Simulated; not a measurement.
# ZnBr2 (model cell, started as fluorite): the cell at rest

Aim: bring ZnBr2 (model cell, started as fluorite) to small forces and stress, as phonons need.

Program: an electronic-structure code. Level of theory: DFT PBE, scalar-relativistic, plane waves, PAW. Results are calculated unless marked as measured.

The structure was built from a prototype and need not be the compound's stable phase.

## 1. The structure

It takes space group Fm-3m (No. 225, cubic). The conventional cell has a = 6.422 Å, b = 6.422 Å, c = 6.422 Å, α = 90.00°, β = 90.00°, γ = 90.00°. Zn has 8 Br at 2.78 Å nearest. Br has 4 Zn at 2.78 Å nearest. Farther neighbours and most contacts between anions are not listed.

## 2. A coarse first look

A quick single point on a coarse mesh tells whether the cell has a gap and how far it is from rest, which sets the k mesh and smearing that follow.

Input file input.yaml:

```yaml
crystal:
  lattice:
    - [0.0, 3.21122, 3.21122]
    - [3.21122, 0.0, 3.21122]
    - [3.21122, 3.21122, 0.0]
  atoms:
    - { symbol: Zn, position: [0.0, 0.0, 0.0] }
    - { symbol: Br, position: [0.25, 0.25, 0.25] }
    - { symbol: Br, position: [0.75, 0.75, 0.75] }
kpoints:
  mp_grid: { grid: [6, 6, 6] }
hamiltonian:
  xc: pbe
scf:
  occupations: { method: gaussian, width: 0.1 }
output:
  forces: true
  stress: true
  eigenvalues: true
```

Started as:

```bash
> dft run input.yaml --threads 4 --pin off --max-ram 7168MiB --backend cpu --events-out ev --progress --plain --runs-dir out
```

Numbers of over 12 decimals in the logs are rounded to 6 here.

What it wrote:

```text
Engine: dft, aarch64-unknown-linux-gnu
Pseudopotentials: kind: paw
Pseudopotential: Zn, paw, valence charge 12, recommended cutoff 420 eV (normal), Zn.paw
Pseudopotential: Br, paw, valence charge 7, recommended cutoff 420 eV (normal), Br.paw
Functional definition: PBE
  parameter kappa = 0.804
  parameter beta = 0.066725
  exchange = pbe_x(kappa = kappa, mu = beta*pi^2/3)
[...]
P = ⅓ Tr σ = 9.1693 GPa (91.693 kbar)
--- Band table (eV; the first three rows and the last of 16) ---
  k-point 0: bands = [... 9 lower, 3.4012, 5.1830, 5.1830, 5.1830, 6.5248, 10.3286, 10.3286, 10.3286]
  k-point 1: bands = [... 9 lower, 3.3595, 4.2129, 4.9197, 4.9197, 7.8733, 10.7667, 10.7945, 10.7945]
  k-point 2: bands = [... 9 lower, 3.3148, 3.5334, 4.4069, 4.4069, 8.9834, 12.0218, 12.0218, 12.6082]
  k-point 15: bands = [... 9 lower, 2.5970, 4.7141, 6.3265, 6.5363, 8.1436, 12.4912, 12.8814, 14.2031]
[key lines of the parts left out:]
SCF converged after 6 iterations
Free energy (F): -8886.058947 eV
Fermi energy:    6.682136 eV
```

Wall time 0.44 s (4 threads of Arm Neoverse V2, shared host); peak memory 0.32 GiB; 1.4 s of CPU time.

This step gave:

```yaml
pressure: 9.169 GPa
volume_per_atom: 22.08 Å³
gap_on_the_k_mesh: 0 eV
```

The coarse mesh shows no gap and a pressure of 9.2 GPa.

## 3. Coarse relaxation

A rough relaxation comes first, because large forces or stress need no tight tolerances yet.

Edit input.yaml of step 2 so:

```diff
@@ -19 +19,6 @@
   eigenvalues: true
+relax:
+  adjacent_minimum: "off"
+  f_tol: 0.05
+  max_steps: 80
+  cell: { stress_tol: 0.5 }
```

What it wrote:

```text
[...]
Crystal: 3 atoms, lattice volume = 66.228 Å³
Basis set: ecut = 420 eV, 1291 PW (Γ), exchange–correlation on 64×64×64 points (8 copies of the dense FFT grid, shifted against one another)
Bands: 17, of which v1, the nominal top of the filled ones, is band 13 counted from 1 (12 counted from 0)
Symmetry: 48 space group operations
[...]
k-points: 16 of 216
[...]
F+E_penalty+E_count = -8886.32927245 eV   max|allowed force component| = 3.701e-17 eV/Å   (the final SCF, on the basis selected at the relaxed cell)
  cell:  # Å, volume = 76.3934 Å³
    - [0, 3.367767, 3.367767]
    - [3.367767, 0, 3.367767]
    - [3.367767, 3.367767, 0]
  atoms:
    - { symbol: Zn, position: [0, 0, 0] }
    - { symbol: Br, position: [0.25, 0.25, 0.25] }
    - { symbol: Br, position: [0.750000, 0.750000, 0.750000] }
[key lines of the parts left out:]
SCF converged after 5 iterations
Free energy (F): -8886.329272 eV
Fermi energy:    4.699108 eV
P = ⅓ Tr σ = 0.4701 GPa (4.701 kbar)
```

Elapsed: 1.4 s, on 4 threads; peak memory 0.34 GiB.

Step by step:

```tsv
step	energy less that of the first step (eV)	largest force component (eV/Å)	pressure (GPa)	volume (Å³)
1	0.0000	0.0000	9.17	66.23
2	-0.2681	0.0000	0.48	76.39
3*	-0.2703	0.0000	0.47	76.39
```

Relaxation steps marked * repeat the geometry before them on a plane-wave basis chosen anew for their cell, so energy and pressure can jump there.

The run keeps the 48 symmetry operations that it works with, so distortions that break them were not tested.

```tsv
conventional cell, symmetrised	before	after	change
a (Å)	6.422	6.736	+4.9 %
b (Å)	6.422	6.736	+4.9 %
c (Å)	6.422	6.736	+4.9 %
volume (Å³/atom)	22.08	25.46	+15.3 %
```

Final coordinates:

```
Zn Br
1.0
     0.00000    3.36777    3.36777
     3.36777    0.00000    3.36777
     3.36777    3.36777    0.00000
Zn Br
1 2
Direct
  0.00000 0.00000 0.00000
  0.25000 0.25000 0.25000
  0.75000 0.75000 0.75000
```

Numbers from this step:

```yaml
pressure: 0.4701 GPa
volume_per_atom: 25.46 Å³
```

In this step the volume went from 22.08 to 25.46 Å³/atom.

## 4. Bringing the structure to rest

The cell and atoms are relaxed, since residual forces and stress would shift the frequencies.

input.yaml, the sections that differ from step 3:

```yaml
crystal:
  lattice:
    - [0.0, 3.367766975, 3.367766975]
    - [3.367766975, 0.0, 3.367766975]
    - [3.367766975, 3.367766975, 0.0]
  atoms:
    - { symbol: Zn, position: [0.0, 0.0, 0.0] }
    - { symbol: Br, position: [0.25, 0.25, 0.25] }
    - { symbol: Br, position: [0.75, 0.75, 0.75] }
kpoints:
  mp_grid: { grid: [10, 10, 10] }
relax:
  adjacent_minimum: "off"
  f_tol: 0.005
  max_steps: 80
  cell: { stress_tol: 0.05 }
# hamiltonian, scf, output: as in step 3
```

What it wrote:

```text
[...]
Crystal: 3 atoms, lattice volume = 76.393 Å³
Basis set: ecut = 420 eV, 1459 PW (Γ), exchange–correlation on 64×64×64 points (8 copies of the dense FFT grid, shifted against one another)
Bands: 17, of which v1, the nominal top of the filled ones, is band 13 counted from 1 (12 counted from 0)
Symmetry: 48 space group operations
[...]
k-points: 47 of 1000
[...]
SCF iter   1: F=—  HF=-8886.328597 eV  |F-HF|=—  |Δ(HF+E_count)|=         —  Δρ=2.85e-3  dr2=4.98e-3  ethr=1.77e-3  ⟨swp⟩=6.1  Hψ=4197  notcnv=0
[...]
SCF iter   7: F=-8886.327316 eV  HF=-8886.327316 eV  |F-HF|=4.37e-8  |Δ(HF+E_count)|=   1.73e-9  Δρ=7.92e-6  dr2=6.19e-8  ethr=3.85e-10  ⟨swp⟩=5.1  Hψ=3512  notcnv=0
SCF 1 converged in 7 iterations: F = -8886.327316 eV  dr2 = 6.19e-8
[...]
relax step   1: F+E_penalty+E_count = -8886.32731568 eV  Δ(F+E_penalty+E_count) = +0.000e0 eV  max|allowed force component| = 1.388e-17 eV/Å  Δτ_max = 0.0000 Å  P = +0.450 GPa  Ω = 76.393 Å³  (7 SCF iters, dr2 threshold 1.00e-7 eV, accepted)
Crystal: 3 atoms, lattice volume = 77.276 Å³
[...]
SCF iter   1: F=—  HF=-8886.328375 eV  |F-HF|=—  |Δ(HF+E_count)|=         —  Δρ=5.63e-4  dr2=3.21e-4  ethr=7.69e-7  ⟨swp⟩=3.2  Hψ=5207  notcnv=0
eigensolver tolerance schedule calibrated: the retry pair's looser diagonalisation under-reported the residual by θ = 0.38 (0.10/decade); ethr = c·dr2/N_el runs at the constant in force after the calibration composes with the one it found (an armed cap, an earlier calibration), c = 9.2e-2
[...]
SCF iter   2: F=—  HF=-8886.328278 eV  |F-HF|=—  |Δ(HF+E_count)|=   9.71e-5  Δρ=3.04e-4  dr2=4.14e-5  ethr=7.69e-7  ⟨swp⟩=2.0  Hψ=1259  notcnv=0
[...]
SCF iter   5: F=-8886.328259 eV  HF=-8886.328259 eV  |F-HF|=1.80e-8  |Δ(HF+E_count)|=   3.64e-7  Δρ=5.14e-6  dr2=3.01e-8  ethr=1.06e-9  ⟨swp⟩=6.1  Hψ=3961  notcnv=0
SCF 2 converged in 5 iterations: F = -8886.328259 eV  dr2 = 3.01e-8
[...]
relax step   2: F+E_penalty+E_count = -8886.32825900 eV  Δ(F+E_penalty+E_count) = -9.433e-4 eV  max|allowed force component| = 1.056e-16 eV/Å  Δτ_max = 0.0000 Å  P = -0.030 GPa  Ω = 77.276 Å³  energy of the carried Pulay correction = -2.004e-4 eV  (5 SCF iters, dr2 threshold 3.00e-7 eV, accepted)
[...]
SCF iter   1: F=—  HF=-8886.327983 eV  |F-HF|=—  |Δ(HF+E_count)|=         —  Δρ=1.30e-4  dr2=3.16e-7  ethr=2.11e-6  ⟨swp⟩=3.2  Hψ=6388  notcnv=0
eigensolver tolerance schedule: the retry pair's looser diagonalisation over-reported the residual by 1735.23 of it (diagonalisation noise at an unbounded share of the residual, at the tolerance the schedule requests for it); recorded, not acted on — ethr = c·dr2/N_el stays at c = 1.0e-1
[...]
SCF iter   2: F=—  HF=-8886.328332 eV  |F-HF|=—  |Δ(HF+E_count)|=   3.49e-4  Δρ=6.77e-5  dr2=2.11e-7  ethr=1.22e-9  ⟨swp⟩=3.3  Hψ=2005  notcnv=0
[...]
SCF iter   5: F=-8886.328455 eV  HF=-8886.328455 eV  |F-HF|=5.41e-9  |Δ(HF+E_count)|=   2.11e-7  Δρ=3.89e-7  dr2=2.61e-11  ethr=1.00e-12  ⟨swp⟩=6.5  Hψ=5462  notcnv=0
SCF 3 converged in 5 iterations: F = -8886.328455 eV  dr2 = 2.61e-11
relax step   3: F+E_penalty+E_count = -8886.32845517 eV  Δ(F+E_penalty+E_count) = -1.962e-4 eV  max|allowed force component| = 1.010e-16 eV/Å  Δτ_max = 0.0000 Å  P = -0.030 GPa  Ω = 77.276 Å³  stress off target by 3.05e-2 GPa  SCF on the basis re-selected at this cell (its energy is not comparable with the rows above)  (5 SCF iters)
[...]
SCF converged after 5 iterations
Free energy (F): -8886.328455 eV
[...]
Internal energy: -8886.328130 eV  (E = F + TS)
E sigma→0 (E₀):  -8886.328292 eV
Entropy (-TS):   -0.000325 eV (-0.108 meV/atom)
Fermi energy:    4.593309 eV
[...]
--- Stress (GPa, compression-positive) ---
       -0.030452      -0.000000      -0.000000
       -0.000000      -0.030452      -0.000000
       -0.000000      -0.000000      -0.030452
  P = ⅓ Tr σ = -0.0305 GPa (-0.305 kbar)
--- Band table (eV; the first three rows and the last of 47) ---
  k-point 0: bands = [... 9 lower, 1.8704, 3.4136, 3.4136, 3.4136, 4.0648, 8.7088, 8.7088, 8.7088]
  k-point 1: bands = [... 9 lower, 1.8668, 2.8083, 3.3352, 3.3352, 4.7966, 8.7806, 8.8505, 8.8505]
  k-point 2: bands = [... 9 lower, 1.8650, 2.2958, 3.1302, 3.1302, 5.6720, 9.1505, 9.2561, 9.2561]
  k-point 46: bands = [... 9 lower, 1.5947, 2.6258, 4.2869, 4.3910, 6.1198, 10.4814, 10.6682, 11.4578]
--- Relaxed structure (2 steps of the walk, 2 accepted, 1 SCFs on fresh bases) ---
[...]
cell:  # Å, volume = 77.2756 Å³
    - [0, 3.380681, 3.380681]
    - [3.380681, 0, 3.380681]
    - [3.380681, 3.380681, 0]
  atoms:
    - { symbol: Zn, position: [0, 0, 0] }
    - { symbol: Br, position: [0.25, 0.25, 0.25] }
    - { symbol: Br, position: [0.75, 0.75, 0.75] }
```

Run time: 3.6 s. Hardware: 4 threads; peak memory 0.39 GiB.

The steps of the relaxation:

```tsv
step	energy less that of the first step (eV)	largest force component (eV/Å)	pressure (GPa)	volume (Å³)
1	0.0000	0.0000	0.45	76.39
2	-0.0009	0.0000	-0.03	77.28
3*	-0.0011	0.0000	-0.03	77.28
```

Relaxation steps marked * repeat the geometry before them on a plane-wave basis chosen anew for their cell, so energy and pressure can jump there.

Forces are held to the 48 operations that the run works with; a distortion that breaks them can't arise in this run.

```tsv
conventional cell, symmetrised	before	after	change
a (Å)	6.736	6.761	+0.4 %
b (Å)	6.736	6.761	+0.4 %
c (Å)	6.736	6.761	+0.4 %
volume (Å³/atom)	25.46	25.76	+1.2 %
```

Final coordinates:

```cif
data_structure
_symmetry_space_group_name_H-M 'P 1'
_symmetry_Int_Tables_number 1
_cell_length_a 4.7810
_cell_length_b 4.7810
_cell_length_c 4.7810
_cell_angle_alpha 60.000
_cell_angle_beta 60.000
_cell_angle_gamma 60.000
_cell_volume 77.28
loop_
_atom_site_label
_atom_site_type_symbol
_atom_site_fract_x
_atom_site_fract_y
_atom_site_fract_z
_atom_site_occupancy
Zn1 Zn 0.00000 0.00000 0.00000 1
Br2 Br 0.25000 0.25000 0.25000 1
Br3 Br 0.75000 0.75000 0.75000 1
```

This step gave:

| Property | Result |
| --- | --- |
| pressure | -0.03045 GPa |
| volume per atom | 25.76 Å³ |

In this step the volume went from 25.46 to 25.76 Å³/atom.

## 5. Tight relaxation

Phonons need a cell at rest on their own settings, so the relaxation is repeated with tight tolerances on forces and stress, using the mesh and the filling of the phonon run that follows.

Input file input.yaml:

```yaml
crystal:
  lattice:
    - [0.0, 3.3806810871, 3.3806810871]
    - [3.3806810871, 0.0, 3.3806810871]
    - [3.3806810871, 3.3806810871, 0.0]
  atoms:
    - { symbol: Zn, position: [0.0, 0.0, 0.0] }
    - { symbol: Br, position: [0.25, 0.25, 0.25] }
    - { symbol: Br, position: [0.75, 0.75, 0.75] }
kpoints:
  mp_grid: { grid: [12, 12, 12] }
hamiltonian:
  xc: pbe
scf:
  occupations: { method: methfessel_paxton, width: 0.15 }
output:
  forces: true
  stress: true
  eigenvalues: true
relax:
  adjacent_minimum: "off"
  f_tol: 0.001
  max_steps: 60
  cell: { stress_tol: 0.01 }
```

What it wrote:

```text
[...]
Crystal: 3 atoms, lattice volume = 77.276 Å³
Basis set: ecut = 420 eV, 1459 PW (Γ), exchange–correlation on 64×64×64 points (8 copies of the dense FFT grid, shifted against one another)
Bands: 17, of which v1, the nominal top of the filled ones, is band 13 counted from 1 (12 counted from 0)
Symmetry: 48 space group operations
[...]
k-points: 72 of 1728
[...]
k-point 71: bands = [... 9 lower, 2.0945, 2.0945, 4.3309, 4.3703, 6.2067, 10.3599, 11.0918, 11.0918]
--- Relaxed structure (2 steps of the walk, 2 accepted, 1 SCFs on fresh bases) ---
[...]
cell:  # Å, volume = 77.2012 Å³
    - [0, 3.379594, 3.379594]
    - [3.379594, 0, 3.379594]
    - [3.379594, 3.379594, 0]
  atoms:
    - { symbol: Zn, position: [0, 0, 0] }
    - { symbol: Br, position: [0.25, 0.25, 0.25] }
    - { symbol: Br, position: [0.75, 0.75, 0.75] }
[key lines of the parts left out:]
SCF converged after 7 iterations
Free energy (F): -8886.327126 eV
Fermi energy:    4.538011 eV
P = ⅓ Tr σ = 0.0019 GPa (0.019 kbar)
```

Run time: 5.1 s. Hardware: 4 threads; peak memory 0.42 GiB.

Little changed from the start: no atom moved by 0.005 Å and no cell edge by 0.1 %.

Numbers from this step:

```yaml
pressure: 0.001905 GPa
volume_per_atom: 25.73 Å³
```

The forces vanish by symmetry and the pressure is 0.002 GPa, within the tolerances set. The cell now holds 25.73 Å³/atom.

## 6. Summary of results

| Quantity | Value |
| --- | --- |
| space group after relaxation (within 0.01 Å) | Fm-3m |
| lattice constant a | 6.759 Å |
| lattice constant b | 6.759 Å |
| lattice constant c | 6.759 Å |
| volume per atom | 25.7 Å³ |

What this shows: The forces vanish by symmetry and the pressure is 0.002 GPa, within the tolerances set. The cell now holds 25.73 Å³/atom. The relaxation keeps the symmetry of its start, so it says nothing on stability against lower symmetry. The starting cell was built on a prototype and not taken from a measurement, so the phase need not exist.

[Logs are printed without paths, hosts, clocks, repeated set-up lines and the standing remarks that a program may print on its own settings, such as how far it seeks lower states.]

[Hosts, paths, dates, database ids (printed as entryN), source tags and the programs' standing remarks are cut or masked in the printed files.]
